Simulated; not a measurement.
# Scatterers in a linear As chain, part 5 of 6

Which defect blocks the current most, and in which spin?

DFT LDA, plane waves, PAW; relaxation of a chain's period (the session's first sound run).

So far, conductance of the junction (G₀): step 5 (transmission, 14 atoms, spin collinear, defect one As replaced by Nb) 1.17; step 8 (transmission, 16 atoms, spin none, defect CO placed at the side, top site) 0.996.

## Step 10: Relaxation of the scattering region, 15 atoms, defect N set into the chain

This step: DFT LDA, plane waves, PAW; relaxation of a junction in a chain, ends held.

System of this step: linear As chain, N set into the chain. The cell holds 15 atoms: 14 As and 1 N. Cell: a = 7.500 Å, b = 7.500 Å, c = 33.368 Å, α = 90.0°, β = 90.0°, γ = 90.0°. Regions: held atoms, 7 atoms (7 As); free atoms, 8 atoms (7 As and 1 N). Vacuum lies along a and b. The structure's axis is c.

8 atoms at the defect are free to relax, while 7 stay where the perfect chain has them, so that the ends still repeat as a lead.

Contents of input.yaml:

```yaml
crystal:
  lattice:
    - [7.5, 0.0, 0.0]
    - [0.0, 7.5, 0.0]
    - [0.0, 0.0, 33.3680378487]
  atoms:
    - { symbol: As, position: [0.5, 0.5, 0.0] }
    - { symbol: As, position: [0.5, 0.5, 0.06843897] }
    - { symbol: As, position: [0.5, 0.5, 0.136877939] }
    - { symbol: As, position: [0.5, 0.5, 0.205316909] }
    - { symbol: As, position: [0.5, 0.5, 0.273755879] }
    - { symbol: As, position: [0.5, 0.5, 0.342194849] }
    - { symbol: As, position: [0.5, 0.5, 0.410633818] }
    - { symbol: As, position: [0.5, 0.5, 0.479072788] }
    - { symbol: As, position: [0.5, 0.5, 0.589366182] }
    - { symbol: As, position: [0.5, 0.5, 0.657805151] }
    - { symbol: As, position: [0.5, 0.5, 0.726244121] }
    - { symbol: As, position: [0.5, 0.5, 0.794683091] }
    - { symbol: As, position: [0.5, 0.5, 0.863122061] }
    - { symbol: As, position: [0.5, 0.5, 0.93156103] }
    - { symbol: "N", position: [0.5, 0.5, 0.533166469], spin: 0.3 }
magnetization:
  spin_polarized: true
kpoints:
  mp_grid: { grid: [1, 1, 2] }
scf:
  occupations: { method: fermi_dirac, width: 0.05 }
hamiltonian:
  xc: lda
relax:
  constraints: [{ sites: [0, 1, 2, 3, 11, 12, 13] }]
  f_tol: 0.03
  max_steps: 40
```

Run with:

```bash
$ dft run input.yaml --threads 4 --pin off --max-ram 8192MiB --backend cpu --events-out ev --progress --plain --runs-dir out
```

Numbers of over 12 decimals in the logs are rounded to 6 here.

The log of the run:

```text
[...]
Crystal: 15 atoms, lattice volume = 1876.952 Å³
Basis set: ecut = 420 eV, 36719 PW (Γ)
Bands: 130, of which v1, the nominal top of the filled ones, is band 108 counted from 1 (107 counted from 0)
Symmetry: 8 space group operations
[...]
k-points: 2
[...]
Starting moments: Σ|m| = 0.3 μB on 1 of 15 sites
[...]
SCF iter   1: F=—  HF=-67185.570769 eV  |F-HF|=—  |Δ(HF+E_count)|=         —  Δρ=1.05e-2 (↑8.31e-3 ↓1.05e-2)  dr2=1.09e1  dr2_m=2.70e-2  M=0.102 μB ∫|m|=0.159 μB  β_m=0.30  ethr=3.10e-3  ⟨swp⟩=5.0  Hψ=1674  notcnv=0  defer=20
[...]
SCF iter  25: F=-67183.312195 eV  HF=-67183.312195 eV  |F-HF|=2.88e-8  |Δ(HF+E_count)|=   8.12e-8  Δρ=1.78e-6 (↑1.78e-6 ↓1.78e-6)  dr2=5.93e-8  dr2_m=4.81e-8  M=0.001 μB ∫|m|=0.003 μB  ethr=1.21e-10  ⟨swp⟩=2.0  Hψ=895  notcnv=0
[...]
SCF 1 converged in 25 iterations: F = -67183.312195 eV  dr2 = 5.93e-8
[...]
relax step   1: F+E_penalty+E_count = -67183.31219469 eV  Δ(F+E_penalty+E_count) = +0.000e0 eV  max|allowed force component| = 2.900e0 eV/Å  Δτ_max = 0.0000 Å  (25 SCF iters, dr2 threshold 2.25e-5 eV, accepted)
[...]
SCF iter  11: F=-67183.623345 eV  HF=-67183.623347 eV  |F-HF|=1.49e-6  |Δ(HF+E_count)|=   6.95e-7  Δρ=6.41e-6 (↑5.69e-6 ↓6.41e-6)  dr2=3.02e-6  dr2_m=7.69e-8  M=0.000 μB ∫|m|=0.001 μB  ethr=2.13e-9  ⟨swp⟩=1.0  Hψ=1154  notcnv=0
[...]
SCF 2 converged in 11 iterations: F = -67183.623345 eV  dr2 = 3.02e-6
relax step   2: F+E_penalty+E_count = -67183.62334546 eV  Δ(F+E_penalty+E_count) = -3.112e-1 eV  max|allowed force component| = 1.934e0 eV/Å  Δτ_max = 0.0856 Å  (11 SCF iters, dr2 threshold 1.00e-4 eV, accepted)
SCF iter   1: F=—  HF=-67183.814601 eV  |F-HF|=—  |Δ(HF+E_count)|=         —  Δρ=1.56e-3 (↑1.52e-3 ↓1.56e-3)  dr2=1.77e-1  dr2_m=4.06e-4  M=-0.000 μB ∫|m|=0.007 μB  β_m=0.30  ethr=1.38e-3  ⟨swp⟩=3.5  Hψ=1036  notcnv=0  defer=8
[...]
SCF iter  11: F=-67183.767951 eV  HF=-67183.767958 eV  |F-HF|=6.36e-6  |Δ(HF+E_count)|=   7.12e-8  Δρ=1.21e-5 (↑1.21e-5 ↓1.21e-5)  dr2=1.22e-5  dr2_m=1.63e-7  M=-0.000 μB ∫|m|=0.001 μB  ethr=1.48e-8  ⟨swp⟩=2.0  Hψ=1412  notcnv=0
[...]
SCF 3 converged in 11 iterations: F = -67183.767951 eV  dr2 = 1.22e-5
[...]
relax step   3: F+E_penalty+E_count = -67183.76795122 eV  Δ(F+E_penalty+E_count) = -1.446e-1 eV  max|allowed force component| = 9.810e-1 eV/Å  Δτ_max = 0.1161 Å  (11 SCF iters, dr2 threshold 1.00e-4 eV, accepted)
[...]
relax step   4: F+E_penalty+E_count = -67183.79167441 eV  Δ(F+E_penalty+E_count) = -2.372e-2 eV  max|allowed force component| = 2.619e-1 eV/Å  Δτ_max = 0.1670 Å  (10 SCF iters, dr2 threshold 1.00e-4 eV, accepted)
[...]
relax step   5: F+E_penalty+E_count = -67183.80756843 eV  Δ(F+E_penalty+E_count) = -1.589e-2 eV  max|allowed force component| = 2.202e-1 eV/Å  Δτ_max = 0.0770 Å  (10 SCF iters, dr2 threshold 4.89e-6 eV, accepted)
[...]
relax step   6: F+E_penalty+E_count = -67183.80956611 eV  Δ(F+E_penalty+E_count) = -1.998e-3 eV  max|allowed force component| = 1.170e-1 eV/Å  Δτ_max = 0.0143 Å  (10 SCF iters, dr2 threshold 3.45e-6 eV, accepted)
[...]
relax step   7: F+E_penalty+E_count = -67183.80988778 eV  Δ(F+E_penalty+E_count) = -3.217e-4 eV  max|allowed force component| = 3.035e-2 eV/Å  Δτ_max = 0.0046 Å  (9 SCF iters, dr2 threshold 3.87e-6 eV, accepted)
[...]
relax step   8: F+E_penalty+E_count = -67183.80997715 eV  Δ(F+E_penalty+E_count) = -8.937e-5 eV  max|allowed force component| = 3.367e-2 eV/Å  Δτ_max = 0.0038 Å  (12 SCF iters, accepted)
SCF iter   1: F=—  HF=-67183.810478 eV  |F-HF|=—  |Δ(HF+E_count)|=         —  Δρ=4.85e-5 (↑4.85e-5 ↓4.50e-5)  dr2=2.45e-4  dr2_m=1.20e-6  M=-0.000 μB ∫|m|=0.000 μB  β_m=0.30  ethr=2.54e-6  ⟨swp⟩=2.0  Hψ=818  notcnv=0  defer=42
[...]
SCF iter  12: F=-67183.810025 eV  HF=-67183.810025 eV  |F-HF|=3.78e-10  |Δ(HF+E_count)|=  2.33e-10  Δρ=1.17e-7 (↑8.88e-8 ↓1.17e-7)  dr2=7.04e-10  dr2_m=6.21e-11  M=-0.000 μB ∫|m|=0.000 μB  ethr=1.93e-12  ⟨swp⟩=1.0  Hψ=1438  notcnv=0
[...]
SCF 9 converged in 12 iterations: F = -67183.810025 eV  dr2 = 7.04e-10
relax step   9: F+E_penalty+E_count = -67183.81002467 eV  Δ(F+E_penalty+E_count) = -4.752e-5 eV  max|allowed force component| = 6.219e-3 eV/Å  Δτ_max = 0.0043 Å  (12 SCF iters, accepted)
SCF converged after 12 iterations
Magnetization: -0.0000 μB (107.5000 up, 107.5000 down)
Absolute magnetization: 0.0000 μB (∫|ρ↑−ρ↓|, with the PAW one-centre terms)
[...]
Per-site moments (μB) at R_I (Å): [(9.904153086724092e-7, 0.942016), (-1.2118927517205727e-6, 0.942016), (4.329451213093887e-7, 0.942016), (-7.16411766427259e-8, 0.942016), (-1.1839646728631035e-6, 0.922065), (9.926901511039652e-7, 0.913424), (-1.625903548870282e-6, 0.913424), (4.187877439284228e-7, 0.703644), (-7.86225038132472e-7, 0.705779), (1.3400541948620241e-6, 0.912230), (-1.207209411835133e-6, 0.912230), (6.723212361258508e-7, 0.931605), (-2.0606374667198564e-8, 0.942016), (-8.643472925126876e-7, 0.942016), (1.4438671643655799e-7, 0.703644)]
Free energy (F): -67183.810025 eV
[...]
Internal energy: -67183.700314 eV  (E = F + TS)
E sigma→0 (E₀):  -67183.755169 eV
Entropy (-TS):   -0.109711 eV (-7.314 meV/atom)
Fermi energy:    -2.757539 eV
[...]
--- Forces (eV/Å), atoms counted from 1 ---
  atom   1  As     0.00000000     0.00000000    -0.56277867
  atom   2  As     0.00000000     0.00000000     0.48480989
  atom   3  As    -0.00000000     0.00000000     0.37157840
  atom   4  As     0.00000000     0.00000000    -0.61920030
  atom   5  As     0.00000000     0.00000000     0.00233251
  atom   6  As     0.00000000     0.00000000    -0.00621894
  atom   7  As     0.00000000     0.00000000     0.00090564
  atom   8  As    -0.00000000     0.00000000    -0.00567311
  atom   9  As    -0.00000000     0.00000000     0.00163737
  atom  10  As     0.00000000     0.00000000     0.00071819
  atom  11  As     0.00000000     0.00000000     0.00595414
  atom  12  As    -0.00000000     0.00000000    -0.40848883
  atom  13  As    -0.00000000     0.00000000     0.77557182
  atom  14  As    -0.00000000     0.00000000    -0.04382218
  atom  15  N     -0.00000000     0.00000000     0.00266562
  max |Σ_I F_I| component: 8.44e-6 eV/Å
--- Relaxed structure (9 steps of the walk, 9 accepted, 0 SCFs on fresh bases) ---
  F+E_penalty+E_count = -67183.81002467 eV   max|allowed force component| = 6.219e-3 eV/Å
  atoms:
    - { symbol: As, position: [0.5, 0.5, 0.0] }
    - { symbol: As, position: [0.5, 0.5, 0.06843897] }
    - { symbol: As, position: [0.5, 0.5, 0.136877939] }
    - { symbol: As, position: [0.5, 0.5, 0.205316909] }
    - { symbol: As, position: [0.5, 0.5, 0.275889] }
    - { symbol: As, position: [0.5, 0.5, 0.342879] }
    - { symbol: As, position: [0.5, 0.5, 0.409240] }
    - { symbol: As, position: [0.5, 0.5, 0.483880] }
    - { symbol: As, position: [0.5, 0.5, 0.586277] }
    - { symbol: As, position: [0.5, 0.5, 0.660725] }
    - { symbol: As, position: [0.5, 0.5, 0.727000] }
    - { symbol: As, position: [0.5, 0.5, 0.794683091] }
    - { symbol: As, position: [0.5, 0.5, 0.863122] }
    - { symbol: As, position: [0.5, 0.5, 0.931561] }
    - { symbol: N, position: [0.5, 0.5, 0.535001] }
```

Run time: 50 s. Hardware: 4 threads of AMD EPYC 9B45 (Zen 5), shared host; peak memory 3.8 GiB.

The steps of the relaxation:

```tsv
step	energy less that of the first step (eV)	largest force component (eV/Å)
1	0.0000	2.9003
2	-0.3111	1.9336
3	-0.4558	0.9810
4	-0.4795	0.2619
5	-0.4954	0.2202
6	-0.4974	0.1170
7	-0.4977	0.0303
8	-0.4978	0.0337
9	-0.4978	0.0062
```

Forces are held to the 8 operations that the run works with; a distortion that breaks them can't arise in this run.

The atoms that moved most (Å):

```tsv
atom	dx	dy	dz	length
As8	0.000	0.000	0.160	0.160
As9	0.000	0.000	-0.103	0.103
As10	0.000	0.000	0.097	0.097
As5	0.000	0.000	0.071	0.071
N15	0.000	0.000	0.061	0.061
As7	0.000	0.000	-0.046	0.046
As11	0.000	0.000	0.025	0.025
As6	0.000	0.000	0.023	0.023
```

The relaxed structure:

```cif
data_structure
_symmetry_space_group_name_H-M 'P 1'
_symmetry_Int_Tables_number 1
_cell_length_a 7.5000
_cell_length_b 7.5000
_cell_length_c 33.3680
_cell_angle_alpha 90.000
_cell_angle_beta 90.000
_cell_angle_gamma 90.000
_cell_volume 1876.95
loop_
_atom_site_label
_atom_site_type_symbol
_atom_site_fract_x
_atom_site_fract_y
_atom_site_fract_z
_atom_site_occupancy
As1 As 0.50000 0.50000 0.00000 1
As2 As 0.50000 0.50000 0.06844 1
As3 As 0.50000 0.50000 0.13688 1
As4 As 0.50000 0.50000 0.20532 1
As5 As 0.50000 0.50000 0.27589 1
As6 As 0.50000 0.50000 0.34288 1
As7 As 0.50000 0.50000 0.40924 1
As8 As 0.50000 0.50000 0.48388 1
As9 As 0.50000 0.50000 0.58628 1
As10 As 0.50000 0.50000 0.66073 1
As11 As 0.50000 0.50000 0.72700 1
As12 As 0.50000 0.50000 0.79468 1
As13 As 0.50000 0.50000 0.86312 1
As14 As 0.50000 0.50000 0.93156 1
N15 N 0.50000 0.50000 0.53500 1
```

Numbers from this step:

| Quantity | Value |
| --- | --- |
| energy at zero smearing | -67183.7552 eV |

The largest force component on a free atom ends at 0.006 eV/Å, under the limit of 0.03. N ends nearest to As at 1.71 Å and As at 1.71 Å.

## Step 11: Transmission between the leads, 15 atoms, spin none, defect N set into the chain

This step: DFT LDA, plane waves, PAW; transmission of a junction in a chain.

The transmission is computed for this geometry in the same way.

Contents of input.yaml:

```yaml
crystal:
  lattice:
    - [7.5, 0.0, 0.0]
    - [0.0, 7.5, 0.0]
    - [0.0, 0.0, 33.3680378487]
  atoms:
    - { symbol: As, position: [0.5, 0.5, 0.0] }
    - { symbol: As, position: [0.5, 0.5, 0.06843897] }
    - { symbol: As, position: [0.5, 0.5, 0.136877939] }
    - { symbol: As, position: [0.5, 0.5, 0.205316909] }
    - { symbol: As, position: [0.5, 0.5, 0.2758890842] }
    - { symbol: As, position: [0.5, 0.5, 0.3428786097] }
    - { symbol: As, position: [0.5, 0.5, 0.4092403517] }
    - { symbol: As, position: [0.5, 0.5, 0.4838799678] }
    - { symbol: As, position: [0.5, 0.5, 0.5862768418] }
    - { symbol: As, position: [0.5, 0.5, 0.6607254661] }
    - { symbol: As, position: [0.5, 0.5, 0.7270004417] }
    - { symbol: As, position: [0.5, 0.5, 0.794683091] }
    - { symbol: As, position: [0.5, 0.5, 0.863122061] }
    - { symbol: As, position: [0.5, 0.5, 0.93156103] }
    - { symbol: "N", position: [0.5, 0.5, 0.5350008667] }
kpoints:
  mp_grid: { grid: [1, 1, 4] }
scf:
  occupations: { method: fermi_dirac, width: 0.05 }
hamiltonian:
  xc: lda
output:
  transmission:
    e_range: [-2, 2]
    de: 0.035
    kmesh: [1, 1]
    reduced_basis: true
    leads: [[13, 0]]
  dos: { projected: true, e_range: [-4, 3] }
  write_potential: true
  write_density: true
  volumetric_format: npy
```

The log of the run:

```text
[...]
Crystal: 15 atoms, lattice volume = 1876.952 Å³
Basis set: ecut = 420 eV, 36719 PW (Γ)
Bands: 129, of which v1, the nominal top of the filled ones, is band 108 counted from 1 (107 counted from 0)
Symmetry: 8 space group operations
[...]
k-points: 3 of 4 (time reversal used)
[...]
SCF iter   1: F=—  HF=-67183.949601 eV  |F-HF|=—  |Δ(HF+E_count)|=         —  Δρ=3.94e-3  dr2=1.57e0  ethr=1.77e-3  ⟨swp⟩=5.3  Hψ=1389  notcnv=0  defer=7
[...]
SCF iter   8: F=-67183.856486 eV  HF=-67183.856486 eV  |F-HF|=8.34e-9  |Δ(HF+E_count)|=   1.35e-7  Δρ=6.79e-7  dr2=9.14e-9  ethr=4.65e-11  ⟨swp⟩=10.0  Hψ=1384  notcnv=0
SCF 1 converged in 8 iterations: F = -67183.856486 eV  dr2 = 9.14e-9
[...]
transmission: 42 of 252 steps passed
transmission: 84 of 252 steps passed
[...]
transmission: 252 of 252 steps passed
[...]
SCF converged after 8 iterations
Free energy (F): -67183.856486 eV
[...]
Internal energy: -67183.802728 eV  (E = F + TS)
E sigma→0 (E₀):  -67183.829607 eV
Entropy (-TS):   -0.053759 eV (-3.584 meV/atom)
Fermi energy:    -2.830897 eV
[...]
--- Band table (eV) ---
  k-point 0: bands = [... 104 lower, -3.2321, -3.2321, -3.1674, -3.1674, -2.3251, -2.2240, -2.2240, -2.0733, ... 17 higher]
  k-point 1: bands = [... 104 lower, -3.4246, -3.4246, -2.9563, -2.9563, -2.4363, -2.4363, -2.1159, -1.8542, ... 17 higher]
  k-point 2: bands = [... 104 lower, -3.5768, -3.5768, -2.7250, -2.7250, -2.6770, -2.6770, -1.9037, -1.6026, ... 17 higher]
--- Transmission ---
  basis      : 497 plane waves across, 42 finite elements along
  points     : 1, standing for a mesh of 1 x 1
[...]
filled         : 9.6 meV over the level at which it is neutral
    channels       : 3.000000e0 a spin
[...]
junction   : crystal 0 to crystal 0, 0.44 to 31.53 Å
    transmission   : 2.192470e0 a spin
[...]
conductance    : 3.0158e14 S/m² at 300 K (3.0155e14 on every other energy)
[...]
resistance     : 8.9596e-4 Ω µm² beyond half of each lead's own
```

It took 20 s on 4 threads; peak memory 2.8 GiB; 67 s of CPU time.

Numbers from this step:

- energy at zero smearing: -67183.8296 eV
- transmission at the energy nearest the Fermi level, one spin: 2.192
- step of the lead's Hamiltonian: 47.4 meV
- conductance of the junction: 2.189 G₀

Table of transmission, one spin by energy, zero at the Fermi level:

```tsv
energy (eV)	transmission, one spin
-2.00	0.483
-1.90	0.463
-1.79	0.454
-1.69	0.458
-1.58	0.477
-1.48	0.519
-1.37	0.599
-1.23	0.797
-1.12	1.03
-1.02	1.31
-0.92	1.58
-0.81	1.77
-0.70	1.90
-0.60	1.99
-0.49	2.06
-0.39	2.11
-0.28	2.15
-0.18	2.18
-0.07	2.20
-0.01	2.19
0.07	2.18
0.17	2.14
0.28	2.08
0.38	2.01
0.48	1.95
0.59	1.90
0.69	1.88
0.80	1.88
0.91	1.91
1.01	1.97
1.11	2.04
1.22	2.11
1.36	2.18
1.47	2.20
1.53	2.21
1.57	2.21
1.68	2.20
1.78	2.18
1.89	2.16
1.99	2.14
```

The open channels of the lead, one spin stays at 3 for energy from -2 to 1.99 eV.

Projected DOS an atom over height of the atomic layer and energy from the Fermi level. Layers: As As As As As As As As N As As As As As As (hydrogen named only where alone); broadened by a Gaussian of 0.15 eV, since few k-points sample the long cell.

Ten even steps from '_' (0.0 states/eV) to '@' (7.7 states/eV), each cell a mean:
```
______________________________
______________________________
____..______________________..
______..______________________
______..______________________
______________________________
______________..__..__________
______________..__..__________
__........__....__....__..__..
____..__..__....__....__..__..
________..__..______..__..____
....__..____..______..____..__
____....____..______..____....
....::..__::..______..::__..::
::::::..::==::______..--::..::
........::::..______..::::::..
______________________________
______________________________
______________________________
______________________________
________________..____________
______________::@@::__________
```
Columns: height of the atomic layer (Å) from 0 to 31.1 (not evenly spaced); rows upwards: energy from the Fermi level (eV) from -3.98 to 1.47.

The conductance is 2.19 G₀, with 3 channels a spin open in the lead. The lead's Hamiltonian steps by 47.4 meV, which the program calls too much for a lead.

(Continued in part 6 of 6.)

[Logs are printed without paths, hosts, clocks, repeated set-up lines and the standing remarks that a program may print on its own settings, such as how far it seeks lower states.]

[Hosts, paths, dates, database ids (printed as entryN), source tags and the programs' standing remarks are cut or masked in the printed files.]
